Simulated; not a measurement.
# F on W(100): change of the work function

Wanted: Δφ(θ) for F/W(100), starting from the hollow site.

Method: plane-wave DFT, PBE, built-in PAW.

### 1. Starting point

The cell holds 5 atoms: 5 W. Cell: a = 3.160 Å, b = 3.160 Å, c = 24.320 Å, α = 90.0°, β = 90.0°, γ = 90.0°. Vacuum lies along c.

### 2. The clean slab

The bare slab comes first, as the zero from which every change is counted. The two lowest layers are held at bulk places and the upper ones relax. The dipole correction removes the false field that a one-sided slab makes across the periodic vacuum, so each face gets a flat vacuum level of its own.

File input.yaml:

```yaml
crystal:
  lattice:
    - [3.16, 0.0, 0.0]
    - [0.0, 3.16, 0.0]
    - [0.0, 0.0, 24.32]
  atoms:
    - { symbol: W, position: [0.0, 0.0, 0.3700657895] }
    - { symbol: W, position: [0.5, 0.5, 0.4350328947] }
    - { symbol: W, position: [0.0, 0.0, 0.5] }
    - { symbol: W, position: [0.5, 0.5, 0.5649671053] }
    - { symbol: W, position: [0.0, 0.0, 0.6299342105] }
kpoints:
  mp_grid: { grid: [12, 12, 1] }
hamiltonian:
  xc: pbe
scf:
  occupations: { method: fermi_dirac, width: 0.1 }
  convergence: { dr2_threshold: 1.0e-08 }
efield:
  axis: 3
  dipole_correction: true
  ramp_position: 0.97
  ramp_width: 0.06
relax:
  f_tol: 0.02
  max_steps: 60
  constraints: [{ sites: [0, 1] }]
output:
  write_potential: true
  write_density: true
  volumetric_format: npy
```

On the command line:

```console
dft run input.yaml --threads 4 --pin off --max-ram 16384MiB --backend cpu --events-out ev --progress --plain --runs-dir out
```

Numbers of over 12 decimals in the logs are rounded to 6 here.

Log:

```text
Engine: dft, aarch64-unknown-linux-gnu
Pseudopotentials: kind: paw
Pseudopotential: W, paw, valence charge 14, recommended cutoff 420 eV (normal), W.paw
Functional definition: PBE
  parameter kappa = 0.804
  parameter beta = 0.066725
  exchange = pbe_x(kappa = kappa, mu = beta*pi^2/3)
  correlation = pbe_c(beta = beta)
Crystal: 5 atoms, lattice volume = 242.850 Å³
Basis set: ecut = 420 eV, 4785 PW (Γ), exchange–correlation on 48×48×360 points (8 copies of the dense FFT grid, shifted against one another)
Bands: 42, of which v1, the nominal top of the filled ones, is band 35 counted from 1 (34 counted from 0)
Symmetry: 8 space group operations
k-points: 28 of 144
Non-local potential: W, projectors of the file, l = 0: 3, l = 1: 2, l = 2: 2, l = 3: 1
PAW form: soft (Blöchl's): semilocal exchange-correlation on the pseudo side does not see the compensation charge
PAW one-centre angular grid: W, 590 points (default); XC on 64 Gauss nodes
Initial density: superposition of atomic densities (neutral atoms: chi_scale 0, normalization atom), corrected by the library's trained network
Initial wavefunctions: pseudopotential atomic-orbital guess
Functional: x = pbe(κ = 0.804, μ = 0.219515), c = pbe(β = 0.066725)
SCF iter   1: F=—  HF=-51918.951096 eV  |F-HF|=—  |Δ(HF+E_count)|=         —  Δρ=5.95e-3  dr2=2.55e-1  ethr=1.77e-3  p=0.000 e·Å  D=6.81e-15 V/Å  ΔV_dip=-0.00 eV  dr2_dipole=1.36e-7  V_vac-E_F(+/−)=4.35/4.35 eV  ⟨swp⟩=8.6  Hψ=5700  notcnv=0
efield: sawtooth ramp at fractional position 0.9700 (set: `efield.ramp_position`, or a place that a band, a saddle search or an elastic batch's reference lends), width 0.0600; the density the first Hamiltonian is built on has a dipole p = 0.000 e·Å; the dipole correction subtracts the counter field D = 6.81e-15 V/Å, which shifts the + side's vacuum level by -0.00 eV against the − side's; the planar-averaged density in the ramp window peaks in size at 1.3e-5 e/Å³
preconditioner: auto → LDOS  [metal: Δε(μ)=0.012 eV  Ē_g=4.218 eV  σ=0.100 eV  W_gap=0.03  n_scr=44 (ndim 8)  ℏωp=13.1 eV  f_vac=0.578  D(μ)=6.08/eV (n_scr^D=36)  β→1.0]
SCF iter   2: F=—  HF=-51918.934199 eV  |F-HF|=—  |Δ(HF+E_count)|=   1.69e-2  Δρ=4.40e-3  dr2=1.09e-1  ethr=3.64e-4  p=0.000 e·Å  D=4.17e-6 V/Å  ΔV_dip=-0.00 eV  dr2_dipole=3.08e-7  V_vac-E_F(+/−)=4.26/4.26 eV  ⟨swp⟩=2.3  Hψ=2028  notcnv=0
SCF iter   3: F=—  HF=-51918.923002 eV  |F-HF|=—  |Δ(HF+E_count)|=   1.12e-2  Δρ=1.09e-3  dr2=7.42e-3  ethr=1.56e-4  p=0.000 e·Å  D=2.29e-6 V/Å  ΔV_dip=-0.00 eV  dr2_dipole=1.82e-8  V_vac-E_F(+/−)=4.26/4.26 eV  ⟨swp⟩=2.0  Hψ=1782  notcnv=0
SCF iter   4: F=—  HF=-51918.923165 eV  |F-HF|=—  |Δ(HF+E_count)|=   1.63e-4  Δρ=3.17e-4  dr2=3.30e-4  ethr=1.06e-5  p=0.000 e·Å  D=1.72e-6 V/Å  ΔV_dip=-0.00 eV  dr2_dipole=1.10e-9  V_vac-E_F(+/−)=4.24/4.24 eV  ⟨swp⟩=2.3  Hψ=1596  notcnv=0
SCF iter   5: F=—  HF=-51918.923261 eV  |F-HF|=—  |Δ(HF+E_count)|=   9.64e-5  Δρ=1.24e-4  dr2=3.15e-5  ethr=4.72e-7  p=0.000 e·Å  D=1.00e-6 V/Å  ΔV_dip=-0.00 eV  dr2_dipole=1.38e-10  V_vac-E_F(+/−)=4.23/4.23 eV  ⟨swp⟩=3.1  Hψ=2006  notcnv=0
SCF iter   6: F=—  HF=-51918.923293 eV  |F-HF|=—  |Δ(HF+E_count)|=   3.16e-5  Δρ=4.17e-5  dr2=4.78e-6  ethr=4.50e-8  p=0.000 e·Å  D=1.96e-7 V/Å  ΔV_dip=-0.00 eV  dr2_dipole=5.97e-16  V_vac-E_F(+/−)=4.23/4.23 eV  ⟨swp⟩=2.6  Hψ=2033  notcnv=0
SCF iter   7: F=—  HF=-51918.923579 eV  |F-HF|=—  |Δ(HF+E_count)|=   2.87e-4  Δρ=1.09e-5  dr2=2.41e-7  ethr=6.83e-9  p=0.000 e·Å  D=5.72e-8 V/Å  ΔV_dip=-0.00 eV  dr2_dipole=9.73e-12  V_vac-E_F(+/−)=4.23/4.23 eV  ⟨swp⟩=3.0  Hψ=2273  notcnv=0
SCF iter   8: F=—  HF=-51918.923580 eV  |F-HF|=—  |Δ(HF+E_count)|=   8.23e-7  Δρ=2.94e-6  dr2=3.54e-8  ethr=3.44e-10  p=-0.000 e·Å  D=-2.19e-9 V/Å  ΔV_dip=0.00 eV  dr2_dipole=1.09e-13  V_vac-E_F(+/−)=4.23/4.23 eV  ⟨swp⟩=3.1  Hψ=2343  notcnv=0
SCF iter   9: F=-51918.923580 eV  HF=-51918.923580 eV  |F-HF|=8.37e-9  |Δ(HF+E_count)|=   5.98e-8  Δρ=8.67e-7  dr2=5.35e-9  ethr=1.43e-11  p=-0.000 e·Å  D=-1.94e-8 V/Å  ΔV_dip=0.00 eV  dr2_dipole=1.47e-12  V_vac-E_F(+/−)=4.23/4.23 eV  ⟨swp⟩=11.4  Hψ=8999  notcnv=0
SCF 1 converged in 9 iterations: F = -51918.923580 eV  dr2 = 5.35e-9
  greatest PAW one-centre occupation: 1.000 electrons in one spin orbital (limit 2), on the W atom at site 0 (counted from 0), in its partial waves of l = 0
relax step   1: F+E_penalty+E_count = -51918.92358024 eV  Δ(F+E_penalty+E_count) = +0.000e0 eV  max|allowed force component| = 1.592e0 eV/Å  Δτ_max = 0.0000 Å  (9 SCF iters, accepted)
Initial density: handed on by an earlier stage of this run
Initial wavefunctions: those handed on with the density
SCF iter   1: F=—  HF=-51918.860680 eV  |F-HF|=—  |Δ(HF+E_count)|=         —  Δρ=1.54e-2  dr2=6.16e0  ethr=3.10e-3  p=-0.000 e·Å  D=-1.58e-7 V/Å  ΔV_dip=0.00 eV  dr2_dipole=1.87e0  V_vac-E_F(+/−)=4.30/4.30 eV  ⟨swp⟩=6.5  Hψ=3751  notcnv=0
efield: sawtooth ramp at fractional position 0.9700 (set: `efield.ramp_position`, or a place that a band, a saddle search or an elastic batch's reference lends), width 0.0600; the density the first Hamiltonian is built on has a dipole p = -0.000 e·Å; the dipole correction subtracts the counter field D = -1.58e-7 V/Å, which shifts the + side's vacuum level by +0.00 eV against the − side's; the planar-averaged density in the ramp window peaks in size at 1.5e-6 e/Å³
preconditioner: auto → LDOS  [metal: Δε(μ)=0.006 eV  Ē_g=4.379 eV  σ=0.100 eV  W_gap=0.01  n_scr=44 (ndim 8)  ℏωp=13.1 eV  f_vac=0.587  D(μ)=5.24/eV (n_scr^D=14)  β→1.0]
SCF iter   2: F=—  HF=-51918.713984 eV  |F-HF|=—  |Δ(HF+E_count)|=   1.47e-1  Δρ=5.16e-3  dr2=4.47e-1  ethr=3.10e-3  p=0.010 e·Å  D=7.11e-3 V/Å  ΔV_dip=-0.17 eV  dr2_dipole=4.53e-2  V_vac-E_F(+/−)=4.02/4.20 eV  ⟨swp⟩=2.5  Hψ=1825  notcnv=0
SCF iter   3: F=—  HF=-51918.691290 eV  |F-HF|=—  |Δ(HF+E_count)|=   2.27e-2  Δρ=2.17e-3  dr2=7.74e-2  ethr=6.38e-4  p=0.001 e·Å  D=9.34e-4 V/Å  ΔV_dip=-0.02 eV  dr2_dipole=4.37e-3  V_vac-E_F(+/−)=4.21/4.23 eV  ⟨swp⟩=2.5  Hψ=1825  notcnv=0
SCF iter   4: F=—  HF=-51918.684666 eV  |F-HF|=—  |Δ(HF+E_count)|=   6.62e-3  Δρ=4.62e-4  dr2=2.96e-3  ethr=1.11e-4  p=0.004 e·Å  D=2.87e-3 V/Å  ΔV_dip=-0.07 eV  dr2_dipole=7.96e-4  V_vac-E_F(+/−)=4.16/4.23 eV  ⟨swp⟩=2.2  Hψ=1741  notcnv=0
SCF iter   5: F=—  HF=-51918.684365 eV  |F-HF|=—  |Δ(HF+E_count)|=   3.01e-4  Δρ=1.49e-4  dr2=1.60e-4  ethr=4.23e-6  p=0.004 e·Å  D=3.15e-3 V/Å  ΔV_dip=-0.08 eV  dr2_dipole=3.00e-6  V_vac-E_F(+/−)=4.15/4.23 eV  ⟨swp⟩=2.4  Hψ=1933  notcnv=0
[...]
SCF iter   6: F=—  HF=-51919.034438 eV  |F-HF|=—  |Δ(HF+E_count)|=   2.45e-6  Δρ=3.86e-5  dr2=9.60e-6  ethr=8.13e-8  p=0.007 e·Å  D=5.01e-3 V/Å  ΔV_dip=-0.12 eV  dr2_dipole=2.38e-6  V_vac-E_F(+/−)=4.13/4.25 eV  ⟨swp⟩=2.0  Hψ=1754  notcnv=0
SCF iter   7: F=—  HF=-51919.034732 eV  |F-HF|=—  |Δ(HF+E_count)|=   2.94e-4  Δρ=1.68e-5  dr2=1.14e-6  ethr=1.37e-8  p=0.006 e·Å  D=4.83e-3 V/Å  ΔV_dip=-0.12 eV  dr2_dipole=2.79e-7  V_vac-E_F(+/−)=4.13/4.25 eV  ⟨swp⟩=2.3  Hψ=1674  notcnv=0
SCF iter   8: F=—  HF=-51919.034732 eV  |F-HF|=—  |Δ(HF+E_count)|=   3.20e-7  Δρ=6.21e-6  dr2=1.03e-7  ethr=1.62e-9  p=0.006 e·Å  D=4.79e-3 V/Å  ΔV_dip=-0.12 eV  dr2_dipole=1.66e-10  V_vac-E_F(+/−)=4.13/4.25 eV  ⟨swp⟩=2.5  Hψ=1992  notcnv=0
SCF iter   9: F=—  HF=-51919.034733 eV  |F-HF|=—  |Δ(HF+E_count)|=   1.32e-7  Δρ=2.55e-6  dr2=3.68e-8  ethr=1.43e-11  p=0.006 e·Å  D=4.77e-3 V/Å  ΔV_dip=-0.12 eV  dr2_dipole=6.24e-10  V_vac-E_F(+/−)=4.13/4.25 eV  ⟨swp⟩=12.2  Hψ=9836  notcnv=0
SCF iter  10: F=-51919.034733 eV  HF=-51919.034733 eV  |F-HF|=8.15e-9  |Δ(HF+E_count)|=   8.21e-9  Δρ=7.82e-7  dr2=2.91e-9  ethr=1.43e-11  p=0.006 e·Å  D=4.77e-3 V/Å  ΔV_dip=-0.12 eV  dr2_dipole=2.47e-11  V_vac-E_F(+/−)=4.13/4.25 eV  ⟨swp⟩=9.2  Hψ=8766  notcnv=0
SCF 3 converged in 10 iterations: F = -51919.034733 eV  dr2 = 2.91e-9
relax step   3: F+E_penalty+E_count = -51919.03473260 eV  Δ(F+E_penalty+E_count) = -1.112e-1 eV  max|allowed force component| = 2.016e-1 eV/Å  Δτ_max = 0.0990 Å  (10 SCF iters, accepted)
SCF iter   1: F=—  HF=-51919.036582 eV  |F-HF|=—  |Δ(HF+E_count)|=         —  Δρ=7.31e-4  dr2=7.74e-3  ethr=3.62e-4  p=0.006 e·Å  D=4.77e-3 V/Å  ΔV_dip=-0.12 eV  dr2_dipole=1.41e-3  V_vac-E_F(+/−)=4.13/4.25 eV  ⟨swp⟩=1.9  Hψ=1723  notcnv=0
efield: sawtooth ramp at fractional position 0.9700 (set: `efield.ramp_position`, or a place that a band, a saddle search or an elastic batch's reference lends), width 0.0600; the density the first Hamiltonian is built on has a dipole p = 0.006 e·Å; the dipole correction subtracts the counter field D = 4.77e-3 V/Å, which shifts the + side's vacuum level by -0.12 eV against the − side's; the planar-averaged density in the ramp window peaks in size at 2.1e-6 e/Å³
preconditioner: auto → LDOS  [metal: Δε(μ)=0.017 eV  Ē_g=4.256 eV  σ=0.100 eV  W_gap=0.04  n_scr=44 (ndim 8)  ℏωp=13.1 eV  f_vac=0.581  D(μ)=6.09/eV (n_scr^D=36)  β→1.0]
SCF iter   2: F=—  HF=-51919.036463 eV  |F-HF|=—  |Δ(HF+E_count)|=   1.19e-4  Δρ=4.41e-4  dr2=2.28e-3  ethr=1.11e-5  p=0.006 e·Å  D=4.44e-3 V/Å  ΔV_dip=-0.11 eV  dr2_dipole=2.62e-5  V_vac-E_F(+/−)=4.14/4.25 eV  ⟨swp⟩=2.0  Hψ=1771  notcnv=0
SCF iter   3: F=—  HF=-51919.036284 eV  |F-HF|=—  |Δ(HF+E_count)|=   1.79e-4  Δρ=1.27e-4  dr2=1.73e-4  ethr=3.26e-6  p=0.006 e·Å  D=4.65e-3 V/Å  ΔV_dip=-0.11 eV  dr2_dipole=2.42e-8  V_vac-E_F(+/−)=4.14/4.25 eV  ⟨swp⟩=2.1  Hψ=1634  notcnv=0
SCF iter   4: F=—  HF=-51919.036259 eV  |F-HF|=—  |Δ(HF+E_count)|=   2.49e-5  Δρ=2.81e-5  dr2=2.75e-6  ethr=2.47e-7  p=0.006 e·Å  D=4.59e-3 V/Å  ΔV_dip=-0.11 eV  dr2_dipole=2.07e-8  V_vac-E_F(+/−)=4.14/4.25 eV  ⟨swp⟩=3.1  Hψ=1945  notcnv=0
SCF iter   5: F=—  HF=-51919.036537 eV  |F-HF|=—  |Δ(HF+E_count)|=   2.78e-4  Δρ=1.20e-5  dr2=5.50e-7  ethr=3.93e-9  p=0.006 e·Å  D=4.56e-3 V/Å  ΔV_dip=-0.11 eV  dr2_dipole=7.15e-9  V_vac-E_F(+/−)=4.14/4.25 eV  ⟨swp⟩=2.9  Hψ=2276  notcnv=0
SCF iter   6: F=—  HF=-51919.036538 eV  |F-HF|=—  |Δ(HF+E_count)|=   4.48e-7  Δρ=5.04e-6  dr2=1.34e-7  ethr=7.85e-10  p=0.006 e·Å  D=4.56e-3 V/Å  ΔV_dip=-0.11 eV  dr2_dipole=2.24e-9  V_vac-E_F(+/−)=4.14/4.25 eV  ⟨swp⟩=2.3  Hψ=1805  notcnv=0
SCF iter   7: F=—  HF=-51919.036538 eV  |F-HF|=—  |Δ(HF+E_count)|=   1.56e-7  Δρ=1.69e-6  dr2=1.86e-8  ethr=1.91e-10  p=0.006 e·Å  D=4.56e-3 V/Å  ΔV_dip=-0.11 eV  dr2_dipole=2.72e-10  V_vac-E_F(+/−)=4.14/4.25 eV  ⟨swp⟩=2.4  Hψ=1669  notcnv=0
SCF iter   8: F=-51919.036538 eV  HF=-51919.036538 eV  |F-HF|=9.17e-10  |Δ(HF+E_count)|=   2.06e-8  Δρ=2.85e-7  dr2=4.76e-10  ethr=1.43e-11  p=0.006 e·Å  D=4.56e-3 V/Å  ΔV_dip=-0.11 eV  dr2_dipole=4.89e-11  V_vac-E_F(+/−)=4.14/4.25 eV  ⟨swp⟩=11.2  Hψ=8810  notcnv=0
SCF 4 converged in 8 iterations: F = -51919.036538 eV  dr2 = 4.76e-10
relax step   4: F+E_penalty+E_count = -51919.03653794 eV  Δ(F+E_penalty+E_count) = -1.805e-3 eV  max|allowed force component| = 1.013e-2 eV/Å  Δτ_max = 0.0132 Å  (8 SCF iters, accepted)
NSCF: frozen V_eff on 28 k-points
the band table was solved once a step of the walk had ended and its energy, with any forces and stress, was formed, with the checks that follow a solve (5706 applications of the Hamiltonian). They found nothing against the state; the energy, forces and stress were not computed again (output.eigenvalues in the input reference)
WARN: The output density's exchange-correlation potential varies sharply where the density is thin. Do not read a vacuum level from v_tot or v_xc, or from such a field of the output density. On a cell that repeats whose density bears no net charge and no dipole along the vacuum's axis use v_es (v_loc + v_h of the components); under efield.dipole_correction with no amplitude use v_es + v_field, which holds any externa [...]
SCF converged after 8 iterations
Free energy (F): -51919.036538 eV
Harris-Foulkes:  -51919.036538 eV  (|F-HF|=9.17e-10)
Internal energy: -51918.841452 eV  (E = F + TS)
E sigma→0 (E₀):  -51918.938995 eV
Entropy (-TS):   -0.195086 eV (-39.017 meV/atom)
Fermi energy:    4.625999 eV
Dipole field:    D = 0.004553 V/Å  (p = 0.006111 e·Å, saw-weighted, corrected)
Work function:   Φ+ = 4.1402 eV   Φ− = 4.2509 eV
Levels:          The Fermi level and band energies are counted from a zero that moves with the ramp; work functions are not
--- Per-component energies (eV) ---
  E_band       = -1645.874117
  E_kinetic    = 2239.392053
  E_local      = -86026.431704  (includes V_loc(G=0)·N_el)
  E_nonlocal   = 8.030762
  E_hartree    = 41971.393780
  E_xc         = -1327.462600
  E_vxc        = -1184.410986  (∫ρ·V_xc dr)
  E_paw        = -42812.968297  (= ΣΔE_a)
  E_vpaw       = -625.239658  (= ΣTr[D̂ρ^β])
  E_aug_tail   = -0.000292  (compensation charges beyond the density's cutoff)
  E_efield     = 0.000014  (sawtooth field / dipole correction)
  E_vefield    = 0.001484  (∫n·V_field dr)
  E_ewald      = 34029.204834
  E_smearing   = -0.195086  (= −TS)
  E_closure    = -0.000000  (closes the sum)
  Σ components = -51919.036538   (vs F -51919.036538, Δ=0.00e0)
--- Forces (eV/Å), atoms counted from 1 ---
  atom   1  W      0.00000000    -0.00000000     1.17619827
  atom   2  W     -0.00000000     0.00000000    -1.16365842
  atom   3  W      0.00000000     0.00000000     0.00643896
  atom   4  W     -0.00000000     0.00000000    -0.00883341
  atom   5  W     -0.00000000     0.00000000    -0.01013391
  max |Σ_I F_I| component: 1.15e-5 eV/Å
--- Band table (eV; the first three rows and the last of 28) ---
  k-point 0: bands = [... 31 lower, 3.9668, 3.9668, 4.2629, 4.3964, 4.5526, 4.7209, 4.7256, 4.7256, ... 3 higher]
  k-point 1: bands = [... 31 lower, 3.9951, 4.0760, 4.0848, 4.3099, 4.4402, 4.6657, 5.2346, 5.2855, ... 3 higher]
  k-point 2: bands = [... 31 lower, 3.8308, 3.8974, 3.9275, 4.0569, 4.7980, 5.0730, 5.4757, 5.6383, ... 3 higher]
  k-point 27: bands = [... 31 lower, 3.6812, 3.6812, 6.3929, 6.3929, 6.4506, 6.5904, 7.0051, 7.0051, ... 3 higher]
--- Relaxed structure (4 steps of the walk, 3 accepted, 0 SCFs on fresh bases) ---
  F+E_penalty+E_count = -51919.03653794 eV   max|allowed force component| = 1.013e-2 eV/Å
  atoms:
    - { symbol: W, position: [0.0, 0.0, 0.3700657895] }
    - { symbol: W, position: [0.500000, 0.500000, 0.435033] }
    - { symbol: W, position: [0, 0, 0.499966] }
    - { symbol: W, position: [0.500000, 0.500000, 0.567590] }
    - { symbol: W, position: [-5.274927382685451e-18, 0, 0.626407] }
```

Elapsed: 33 s, on 4 threads of Arm Neoverse V1, shared host; peak memory 0.61 GiB.

Step by step:

| step | energy less that of the first step (eV) | largest force component (eV/Å) |
| --- | --- | --- |
| 1 | 0.0000 | 1.5923 |
| 2 | 0.2389 | 2.9711 |
| 3 | -0.1112 | 0.2016 |
| 4 | -0.1130 | 0.0101 |

Relaxation step 2 was tried and not accepted.

Forces are held to the 8 operations that the run works with; a distortion that breaks them can't arise in this run.

The atoms that moved most (Å):

| atom | dx | dy | dz | length |
| --- | --- | --- | --- | --- |
| W5 | 0.000 | 0.000 | -0.086 | 0.086 |
| W4 | 0.000 | 0.000 | 0.064 | 0.064 |

The relaxed structure:

```xyz
5
Lattice="3.1600 0.0000 0.0000 0.0000 3.1600 0.0000 0.0000 0.0000 24.3200" Properties=species:S:1:pos:R:3
W     0.0000    0.0000    9.0000
W     1.5800    1.5800   10.5800
W     0.0000    0.0000   12.1592
W     1.5800    1.5800   13.8038
W     0.0000    0.0000   15.2342
```

Numbers from this step:

| Item | Value |
| --- | --- |
| energy at zero smearing | -51918.9390 eV |
| work function, upper face | 4.140 eV |
| work function, lower face | 4.251 eV |
| dipole along the normal | 0.006111 e·Å |
| step between the vacuum levels | -0.1107 eV |

Running mean over 1.58 Å of the planar mean; the ramp of the sawtooth is left out. Electron's electrostatic potential energy less the Fermi level against z:

z (Å), electron's electrostatic potential energy less the Fermi level (eV) and a bar from the least value:
```
      3.0        4.3 ##############################
      3.5        4.3 ##############################
      4.0        4.3 ##############################
      4.5        4.2 ##############################
      5.0        4.2 ##############################
      5.5        4.2 ##############################
      6.0        4.2 ##############################
      6.5        4.0 ##############################
      7.0        3.4 #############################
      7.5        1.7 ##########################
      8.0       -2.6 ###################
      8.5       -8.0 ##########
      9.0      -11.3 ####
      9.5      -12.2 ###
     10.0      -12.4 ###
     10.5      -12.5 ##
     11.0      -12.6 ##
     11.5      -12.7 ##
     12.0      -12.6 ##
     12.5      -12.2 ###
     13.0      -12.0 ###
     13.5      -12.4 ##
     14.0      -13.4 #
     14.5      -13.9 
     15.0      -13.0 #
     15.5      -10.2 ######
     16.0       -5.2 ##############
     16.5        0.0 #######################
     17.0        2.8 ############################
     17.5        3.7 #############################
     18.0        4.0 ##############################
     18.5        4.1 ##############################
     19.0        4.1 ##############################
     19.5        4.1 ##############################
     20.0        4.1 ##############################
     20.5        4.1 ##############################
     21.0        4.1 ##############################
```

The relaxation took 4 steps and lowered the energy by 0.11 eV; the largest force on the free atoms ends at 0.010 eV/Å.

The work function of the upper face is 4.14 eV.

(Part 1 of 4 ends here.)

[Logs are printed without paths, hosts, clocks, repeated set-up lines and the standing remarks that a program may print on its own settings, such as how far it seeks lower states.]

[Hosts, paths, dates, database ids (printed as entryN), source tags and the programs' standing remarks are cut or masked in the printed files.]

[Maps of the electrostatic potential energy from the program leave out the sawtooth potential of an applied field or a dipole correction, so their vacuum need not be flat; planar profiles and work functions include it.]
